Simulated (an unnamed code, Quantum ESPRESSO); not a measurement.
# 1T-TiO2, 2 layers, AB stacking in a field-effect set-up, part 3 of 9

How rigid are the bands of 1T-TiO2, 2 layers, AB stacking under field-effect doping?

Quantum ESPRESSO 7.5; plane-wave DFT, PBE, GBRV ultrasoft pseudopotentials; geometry by the unnamed code with PAW datasets.

So far. Step 3 (Self-consistent run: neutral sheet, no gate): The run needed 24 iterations to bring the estimated error under 1e-07 Ry.

### 6. Band structure: neutral sheet, no gate

The density is frozen and the levels are solved along a path.

g0.bands.in reads:

```
&control
  prefix = 'g0.bands'
  outdir = './out'
  pseudo_dir = './pseudo'
  calculation = 'bands'
  tefield = .true.
  dipfield = .true.
/
&system
  ibrav = 0
  nat = 6
  ntyp = 2
  ecutwfc = 40
  ecutrho = 200
  occupations = 'smearing'
  smearing = 'fd'
  degauss = 0.004
  edir = 3
  emaxpos = 0.179911
  eopreg = 0.01
  eamp = 0.0
  nbnd = 30
/
&electrons
  conv_thr = 1e-07
  mixing_beta = 0.4
  electron_maxstep = 120
  mixing_mode = 'local-TF'
/
ATOMIC_SPECIES
  O   15.9990  o_pbe_v1.2.uspp.F.UPF
  Ti  47.8670  ti_pbe_v1.4.uspp.F.UPF
CELL_PARAMETERS angstrom
  2.97899948869649 -0.00000000000000 -0.00000000000000
  -1.48949974434824 2.57988923507201 0.00000000000000
  -0.00000000000000 0.00000000000000 30.22238424610000
ATOMIC_POSITIONS crystal
  O   0.666666666667 0.333333333333 0.393906882657
  Ti  0.000000000000 0.000000000000 0.425961922492
  O   0.333333333333 0.666666666667 0.457777996127
  O   -0.000000000000 0.000000000000 0.542222005052
  Ti  0.333333333333 0.666666666667 0.574038074779
  O   0.666666666667 0.333333333333 0.606093118894
K_POINTS crystal_b
4
  0.0000000000 0.0000000000 0.0000000000 14
  0.5000000000 0.0000000000 0.0000000000 14
  0.3333333333 0.3333333333 0.0000000000 14
  0.0000000000 0.0000000000 0.0000000000 1
```

On the command line:

```sh
$ cp -r out/g0.save out/g0.bands.save
$ cp out/g0.xml out/g0.bands.xml
$ OMP_NUM_THREADS=1 mpirun -n 4 pw.x -nk 4 -in g0.bands.in > g0.bands.out
```

The program printed:

```text
[banner, memory and clock lines left out]
Program PWSCF v.7.5 starts

          URL

     Presently no symmetry can be used with electric field

     Atomic positions and unit cell read from directory:
     ./out/g0.bands.save/

     G-vector sticks info

     bravais-lattice index     =            0
     lattice parameter (alat)  =       5.6295  a.u.
     unit-cell volume          =    1567.4612 (a.u.)^3
     number of atoms/cell      =            6
     number of atomic types    =            2
     number of electrons       =        48.00
     number of Kohn-Sham states=           30
     kinetic-energy cutoff     =      40.0000  Ry
     charge density cutoff     =     200.0000  Ry
     Exchange-correlation=  SLA  PW   PBX  PBC
                           (   1   4   3   4   0   0   0)

     celldm(1)=   5.629493  celldm(2)=   0.000000  celldm(3)=   0.000000
     celldm(4)=   0.000000  celldm(5)=   0.000000  celldm(6)=   0.000000

     crystal axes: (cart. coord. in units of alat)
               a(1) = (   1.000000  -0.000000  -0.000000 )
               a(2) = (  -0.500000   0.866025   0.000000 )
               a(3) = (  -0.000000   0.000000  10.145146 )

     reciprocal axes: (cart. coord. in units 2 pi/alat)
               b(1) = (  1.000000  0.577350  0.000000 )
               b(2) = (  0.000000  1.154701  0.000000 )
               b(3) = (  0.000000  0.000000  0.098569 )

     PseudoPot. # 1 for O  read from file:
     ./pseudo/o_pbe_v1.2.uspp.F.UPF
     Pseudo is Ultrasoft + core correction, Zval =  6.0
     Generated by new atomic code, or converted to UPF format
     Using radial grid of  737 points,  5 beta functions with:
                l(1) =   0
                l(2) =   0
                l(3) =   1
                l(4) =   1
                l(5) =   2
     Q(r) pseudized with  8 coefficients,  rinner =    0.900   0.900   0.900
                                                       0.900   0.900

     PseudoPot. # 2 for Ti read from file:
     ./pseudo/ti_pbe_v1.4.uspp.F.UPF
     Pseudo is Ultrasoft + core correction, Zval = 12.0
     Generated by new atomic code, or converted to UPF format
     Using radial grid of  851 points,  6 beta functions with:
                l(1) =   0
                l(2) =   0
                l(3) =   1
                l(4) =   1
                l(5) =   2
                l(6) =   2
     Q(r) pseudized with  6 coefficients,  rinner =    1.000   1.000   1.000
                                                       1.000   1.000

     atomic species   valence    mass     pseudopotential
     O                 6.00    15.99900     O ( 1.00)
     Ti               12.00    47.86700     Ti( 1.00)

     No symmetry found

   Cartesian axes

     site n.     atom                  positions (alat units)
         1        O      tau(   1) = (   0.5000000   0.2886751   3.9962428  )
         2        Ti     tau(   2) = (   0.0000000   0.0000000   4.3214458  )
         3        O      tau(   3) = (  -0.0000000   0.5773503   4.6442245  )
         4        O      tau(   4) = (  -0.0000000   0.0000000   5.5009213  )
         5        Ti     tau(   5) = (  -0.0000000   0.5773503   5.8237000  )
         6        O      tau(   6) = (   0.5000000   0.2886751   6.1489031  )

     number of k points=    43  Fermi-Dirac smearing, width (Ry)=  0.0040
                       cart. coord. in units 2pi/alat
        k(    1) = (   0.0000000   0.0000000   0.0000000), wk =   0.0465116
        k(    2) = (   0.0357143   0.0206197   0.0000000), wk =   0.0465116
        k(    3) = (   0.0714286   0.0412393   0.0000000), wk =   0.0465116
        k(    4) = (   0.1071429   0.0618590   0.0000000), wk =   0.0465116
        k(    5) = (   0.1428571   0.0824786   0.0000000), wk =   0.0465116
        k(    6) = (   0.1785714   0.1030983   0.0000000), wk =   0.0465116
        k(    7) = (   0.2142857   0.1237179   0.0000000), wk =   0.0465116
        k(    8) = (   0.2500000   0.1443376   0.0000000), wk =   0.0465116
        k(    9) = (   0.2857143   0.1649572   0.0000000), wk =   0.0465116
        k(   10) = (   0.3214286   0.1855769   0.0000000), wk =   0.0465116
        k(   11) = (   0.3571429   0.2061965   0.0000000), wk =   0.0465116
        k(   12) = (   0.3928571   0.2268162   0.0000000), wk =   0.0465116
        k(   13) = (   0.4285714   0.2474358   0.0000000), wk =   0.0465116
        k(   14) = (   0.4642857   0.2680555   0.0000000), wk =   0.0465116
        k(   15) = (   0.5000000   0.2886751   0.0000000), wk =   0.0465116
        k(   16) = (   0.4880952   0.3092948   0.0000000), wk =   0.0465116
        k(   17) = (   0.4761905   0.3299144   0.0000000), wk =   0.0465116
        k(   18) = (   0.4642857   0.3505341   0.0000000), wk =   0.0465116
        k(   19) = (   0.4523810   0.3711537   0.0000000), wk =   0.0465116
        k(   20) = (   0.4404762   0.3917734   0.0000000), wk =   0.0465116
        k(   21) = (   0.4285714   0.4123930   0.0000000), wk =   0.0465116
        k(   22) = (   0.4166667   0.4330127   0.0000000), wk =   0.0465116
        k(   23) = (   0.4047619   0.4536324   0.0000000), wk =   0.0465116
        k(   24) = (   0.3928571   0.4742520   0.0000000), wk =   0.0465116
        k(   25) = (   0.3809524   0.4948717   0.0000000), wk =   0.0465116
        k(   26) = (   0.3690476   0.5154913   0.0000000), wk =   0.0465116
        k(   27) = (   0.3571429   0.5361110   0.0000000), wk =   0.0465116
        k(   28) = (   0.3452381   0.5567306   0.0000000), wk =   0.0465116
        k(   29) = (   0.3333333   0.5773503   0.0000000), wk =   0.0465116
        k(   30) = (   0.3095238   0.5361110   0.0000000), wk =   0.0465116
        k(   31) = (   0.2857143   0.4948717   0.0000000), wk =   0.0465116
        k(   32) = (   0.2619048   0.4536324   0.0000000), wk =   0.0465116
        k(   33) = (   0.2380952   0.4123930   0.0000000), wk =   0.0465116
        k(   34) = (   0.2142857   0.3711537   0.0000000), wk =   0.0465116
        k(   35) = (   0.1904762   0.3299144   0.0000000), wk =   0.0465116
        k(   36) = (   0.1666667   0.2886751   0.0000000), wk =   0.0465116
        k(   37) = (   0.1428571   0.2474358   0.0000000), wk =   0.0465116
        k(   38) = (   0.1190476   0.2061965   0.0000000), wk =   0.0465116
        k(   39) = (   0.0952381   0.1649572   0.0000000), wk =   0.0465116
        k(   40) = (   0.0714286   0.1237179   0.0000000), wk =   0.0465116
        k(   41) = (   0.0476190   0.0824786   0.0000000), wk =   0.0465116
        k(   42) = (   0.0238095   0.0412393   0.0000000), wk =   0.0465116
        k(   43) = (   0.0000000   0.0000000   0.0000000), wk =   0.0465116

[...]
-0.8621  -0.6900  -0.0003   0.0119   0.0728   0.0775

          k = 0.4286 0.4124 0.0000 (  6712 PWs)   bands (ev):

   -60.0365 -60.0332 -36.6655 -36.6621 -36.2963 -36.2929 -36.2506 -36.2473
   -20.2338 -20.2035 -19.6631 -19.6402  -8.1485  -7.9508  -7.0850  -7.0217
    -6.1140  -5.8061  -5.7407  -5.6422  -5.3253  -5.2039  -4.6905  -4.4150
    -0.8471  -0.6894   0.0151   0.0310   0.0932   0.0964

          k = 0.4167 0.4330 0.0000 (  6688 PWs)   bands (ev):

   -60.0355 -60.0322 -36.6513 -36.6479 -36.3208 -36.3174 -36.2490 -36.2457
   -20.1942 -20.1659 -19.6895 -19.6690  -8.0536  -7.8568  -7.1515  -7.0794
    -6.0851  -5.8185  -5.7796  -5.6831  -5.3541  -5.1905  -4.7300  -4.4385
    -0.8393  -0.6981   0.0341   0.0529   0.1158   0.1210

          k = 0.4048 0.4536 0.0000 (  6682 PWs)   bands (ev):

   -60.0345 -60.0311 -36.6353 -36.6319 -36.3473 -36.3439 -36.2475 -36.2442
   -20.1517 -20.1257 -19.7182 -19.7002  -7.9498  -7.7542  -7.2095  -7.1299
    -6.1176  -5.9666  -5.7888  -5.6000  -5.3551  -5.1778  -4.7733  -4.4708
    -0.8388  -0.7155   0.0563   0.0769   0.1401   0.1480

          k = 0.3929 0.4743 0.0000 (  6674 PWs)   bands (ev):

   -60.0335 -60.0301 -36.6176 -36.6142 -36.3752 -36.3718 -36.2459 -36.2426
   -20.1075 -20.0843 -19.7483 -19.7332  -7.8401  -7.6464  -7.2586  -7.1724
    -6.2113  -6.1219  -5.7519  -5.5163  -5.3396  -5.1701  -4.8172  -4.5122
    -0.8444  -0.7398   0.0813   0.1019   0.1642   0.1737

          k = 0.3810 0.4949 0.0000 (  6658 PWs)   bands (ev):

   -60.0325 -60.0291 -36.5985 -36.5951 -36.4038 -36.4004 -36.2445 -36.2412
   -20.0631 -20.0430 -19.7791 -19.7671  -7.7292  -7.5380  -7.2981  -7.2067
    -6.3305  -6.2718  -5.6907  -5.4402  -5.3166  -5.1733  -4.8554  -4.5629
    -0.8534  -0.7683   0.1079   0.1268   0.1857   0.1954

          k = 0.3690 0.5155 0.0000 (  6648 PWs)   bands (ev):

   -60.0317 -60.0283 -36.5781 -36.5747 -36.4323 -36.4289 -36.2432 -36.2399
   -20.0200 -20.0034 -19.8096 -19.8009  -7.6241  -7.4365  -7.3266  -7.2315
    -6.4498  -6.4083  -5.6187  -5.3752  -5.2919  -5.1945  -4.8786  -4.6216
    -0.8630  -0.7980   0.1351   0.1500   0.2023   0.2106

          k = 0.3571 0.5361 0.0000 (  6634 PWs)   bands (ev):

   -60.0310 -60.0277 -36.5566 -36.5533 -36.4601 -36.4568 -36.2422 -36.2389
   -19.9801 -19.9674 -19.8386 -19.8331  -7.5370  -7.3562  -7.3406  -7.2432
    -6.5515  -6.5222  -5.5408  -5.3257  -5.2696  -5.2370  -4.8792  -4.6859
    -0.8700  -0.8260   0.1612   0.1700   0.2121   0.2181

          k = 0.3452 0.5567 0.0000 (  6644 PWs)   bands (ev):

   -60.0306 -60.0272 -36.5343 -36.5309 -36.4866 -36.4833 -36.2415 -36.2383
   -19.9467 -19.9386 -19.8639 -19.8603  -7.4857  -7.3350  -7.3190  -7.2344
    -6.6182  -6.6017  -5.4600  -5.3125  -5.2808  -5.2537  -4.8556  -4.7514
    -0.8716  -0.8491   0.1830   0.1861   0.2144   0.2177

          k = 0.3333 0.5774 0.0000 (  6642 PWs)   bands (ev):

   -60.0304 -60.0271 -36.5124 -36.5099 -36.5090 -36.5066 -36.2413 -36.2380
   -19.9297 -19.9272 -19.8763 -19.8727  -7.4727  -7.3215  -7.3182  -7.2250
    -6.6366  -6.6339  -5.3806  -5.3791  -5.2769  -5.2479  -4.8120  -4.8100
    -0.8665  -0.8634   0.1904   0.1989   0.2111   0.2143

          k = 0.3095 0.5361 0.0000 (  6660 PWs)   bands (ev):

   -60.0311 -60.0278 -36.5520 -36.5487 -36.4638 -36.4605 -36.2424 -36.2391
   -19.9650 -19.9511 -19.8561 -19.8497  -7.4971  -7.3733  -7.3293  -7.2384
    -6.5701  -6.5534  -5.5427  -5.3135  -5.3094  -5.2168  -4.8672  -4.6788
    -0.8656  -0.8205   0.1610   0.1645   0.2051   0.2312

          k = 0.2857 0.4949 0.0000 (  6668 PWs)   bands (ev):

   -60.0334 -60.0300 -36.5788 -36.5755 -36.4163 -36.4129 -36.2458 -36.2425
   -20.0023 -19.9765 -19.8549 -19.8404  -7.5391  -7.4513  -7.3573  -7.2312
    -6.4414  -6.4344  -5.6968  -5.4208  -5.3961  -5.1585  -4.7780  -4.5155
    -0.8165  -0.7293   0.1032   0.1076   0.1783   0.2279

          k = 0.2619 0.4536 0.0000 (  6670 PWs)   bands (ev):

   -60.0373 -60.0339 -36.5889 -36.5855 -36.3702 -36.3668 -36.2515 -36.2482
   -20.0256 -19.9841 -19.8885 -19.8680  -7.5563  -7.4841  -7.3805  -7.2175
    -6.3766  -6.3285  -5.8163  -5.5364  -5.5067  -5.1775  -4.5880  -4.3412
    -0.7207  -0.5982   0.0463   0.0495   0.1252   0.1954

          k = 0.2381 0.4124 0.0000 (  6686 PWs)   bands (ev):

   -60.0429 -60.0396 -36.5808 -36.5775 -36.3280 -36.3246 -36.2585 -36.2552
   -20.0452 -19.9710 -19.9456 -19.9355  -7.5406  -7.4478  -7.3944  -7.2206
    -6.3794  -6.3051  -5.8846  -5.6027  -5.5997  -5.2432  -4.3685  -4.1717
    -0.5987  -0.4528   0.0098   0.0168   0.0486   0.1340

          k = 0.2143 0.3712 0.0000 (  6686 PWs)   bands (ev):

   -60.0502 -60.0468 -36.5548 -36.5515 -36.2983 -36.2949 -36.2591 -36.2558
   -20.1205 -20.0428 -19.9639 -19.9352  -7.5587  -7.3448  -7.3356  -7.2536
    -6.4399  -6.3910  -5.9113  -5.6213  -5.5904  -5.3393  -4.1515  -4.0243
    -0.4887  -0.3446  -0.0532   0.0230   0.0356   0.0531

          k = 0.1905 0.3299 0.0000 (  6686 PWs)   bands (ev):

   -60.0587 -60.0554 -36.5124 -36.5090 -36.2988 -36.2954 -36.2359 -36.2325
   -20.2584 -20.1813 -19.9316 -19.8807  -7.6206  -7.3169  -7.2093  -7.1934
    -6.5564  -6.5350  -5.9292  -5.5296  -5.5256  -5.4216  -3.9585  -3.9188
    -0.4280  -0.3173  -0.1685  -0.0736   0.1062   0.1336

          k = 0.1667 0.2887 0.0000 (  6717 PWs)   bands (ev):

   -60.0682 -60.0648 -36.4565 -36.4531 -36.3123 -36.3088 -36.2058 -36.2024
   -20.4248 -20.3431 -19.8768 -19.8101  -7.6839  -7.3897  -7.0963  -7.0539
    -6.7566  -6.6351  -5.8931  -5.5579  -5.3552  -5.3087  -3.8751  -3.8097
    -0.4232  -0.3497  -0.2982  -0.2094   0.2100   0.2607

          k = 0.1429 0.2474 0.0000 (  6725 PWs)   bands (ev):

   -60.0781 -60.0747 -36.3913 -36.3879 -36.3286 -36.3250 -36.1784 -36.1750
   -20.6037 -20.5170 -19.8094 -19.7286  -7.7284  -7.4568  -7.0673  -7.0150
    -6.9642  -6.7054  -5.7314  -5.5316  -5.1358  -5.0999  -3.9063  -3.7224
    -0.4641  -0.4389  -0.4195  -0.3619   0.3153   0.3777

          k = 0.1190 0.2062 0.0000 (  6733 PWs)   bands (ev):

   -60.0877 -60.0844 -36.3452 -36.3416 -36.3218 -36.3184 -36.1552 -36.1518
   -20.7820 -20.6911 -19.7365 -19.6425  -7.7461  -7.5052  -7.1640  -7.1231
    -7.0884  -6.7774  -5.4407  -5.3504  -4.8964  -4.8581  -4.0114  -3.7044
    -0.5861  -0.5441  -0.5237  -0.5206   0.4062   0.4743

          k = 0.0952 0.1650 0.0000 (  6735 PWs)   bands (ev):

   -60.0967 -60.0933 -36.3608 -36.3571 -36.2538 -36.2504 -36.1365 -36.1331
   -20.9476 -20.8533 -19.6648 -19.5589  -7.7401  -7.5291  -7.3339  -7.2224
    -7.1958  -6.8902  -5.0766  -5.0485  -4.6635  -4.6066  -4.1667  -3.7491
    -0.7327  -0.6873  -0.6563  -0.6475   0.4781   0.5503

          k = 0.0714 0.1237 0.0000 (  6737 PWs)   bands (ev):

   -60.1043 -60.1009 -36.3742 -36.3705 -36.1932 -36.1898 -36.1222 -36.1188
   -21.0894 -20.9928 -19.6009 -19.4848  -7.7325  -7.5290  -7.4510  -7.3227
    -7.2983  -7.0166  -4.7117  -4.7015  -4.5055  -4.3682  -4.2789  -3.8347
    -0.8686  -0.8404  -0.7928  -0.7896   0.5304   0.6070

          k = 0.0476 0.0825 0.0000 (  6733 PWs)   bands (ev):

   -60.1101 -60.1067 -36.3845 -36.3808 -36.1453 -36.1420 -36.1121 -36.1087
   -21.1980 -21.0998 -19.5507 -19.4266  -7.7593  -7.5110  -7.4837  -7.4040
    -7.3803  -7.1280  -4.6564  -4.3782  -4.3164  -4.1815  -4.1683  -3.9298
    -0.9813  -0.9699  -0.9343  -0.9287   0.5644   0.6455

          k = 0.0238 0.0412 0.0000 (  6721 PWs)   bands (ev):

   -60.1137 -60.1104 -36.3910 -36.3872 -36.1147 -36.1113 -36.1061 -36.1027
   -21.2662 -21.1671 -19.5185 -19.3894  -7.8020  -7.4863  -7.4647  -7.4557
    -7.4332  -7.2071  -4.7728  -4.1424  -4.0802  -4.0677  -4.0371  -4.0002
    -1.0596  -1.0562  -1.0455  -1.0387   0.5828   0.6674

          k = 0.0000 0.0000 0.0000 (  6715 PWs)   bands (ev):

   -60.1150 -60.1116 -36.3932 -36.3894 -36.1041 -36.1041 -36.1008 -36.1008
   -21.2894 -21.1901 -19.5075 -19.3767  -7.8201  -7.4736  -7.4736  -7.4516
    -7.4516  -7.2373  -4.8201  -4.0557  -4.0299  -4.0299  -3.9863  -3.9863
    -1.0904  -1.0904  -1.0823  -1.0823   0.5885   0.6745

     XML data file, pseudopotentials, collected wavefunctions

[key lines of the parts left out:]
Dipole field         -0.0000 Ry au,
```

This step gave:

```
valence top, on the run's zero : -3.704 eV
gap by band count              : 2.614 eV
```

Band numbers count within the set of bands kept for display. The electronic bands at the labelled points (eV, zero at the highest filled level of the SCF mesh; v1 is the highest filled band, c1 the lowest empty one):

```csv
point,v4,v3,v2,v1,c1,c2,c3,c4
Γ,-0.32,-0.32,-0.27,-0.27,2.62,2.62,2.63,2.63
halfway,-1.15,-1.08,-0.24,-0.05,2.96,3.07,3.48,3.50
M,-1.36,-1.27,-0.87,-0.67,2.77,2.97,3.68,3.68
halfway,-1.64,-1.48,-1.02,-0.73,2.87,3.02,3.75,3.77
K,-1.56,-1.53,-1.10,-1.10,2.85,2.85,3.90,3.91
halfway,-1.64,-1.60,-0.16,-0.10,3.29,3.36,3.41,3.50
Γ,-0.32,-0.32,-0.27,-0.27,2.62,2.62,2.63,2.63
```

Along this path the valence top lies between K and Γ and the conduction bottom at Γ.

(Part 3 of 9 ends here.)

[Logs are printed without paths, hosts, clocks, repeated set-up lines and the standing remarks that a program may print on its own settings, such as how far it seeks lower states.]

[Hosts, paths, dates, database ids (printed as entryN), source tags and the programs' standing remarks are cut or masked in the printed files.]

[Maps of the electrostatic potential energy from the unnamed code leave out the sawtooth potential of an applied field or a dipole correction, so their vacuum need not be flat; planar profiles and work functions include it.]
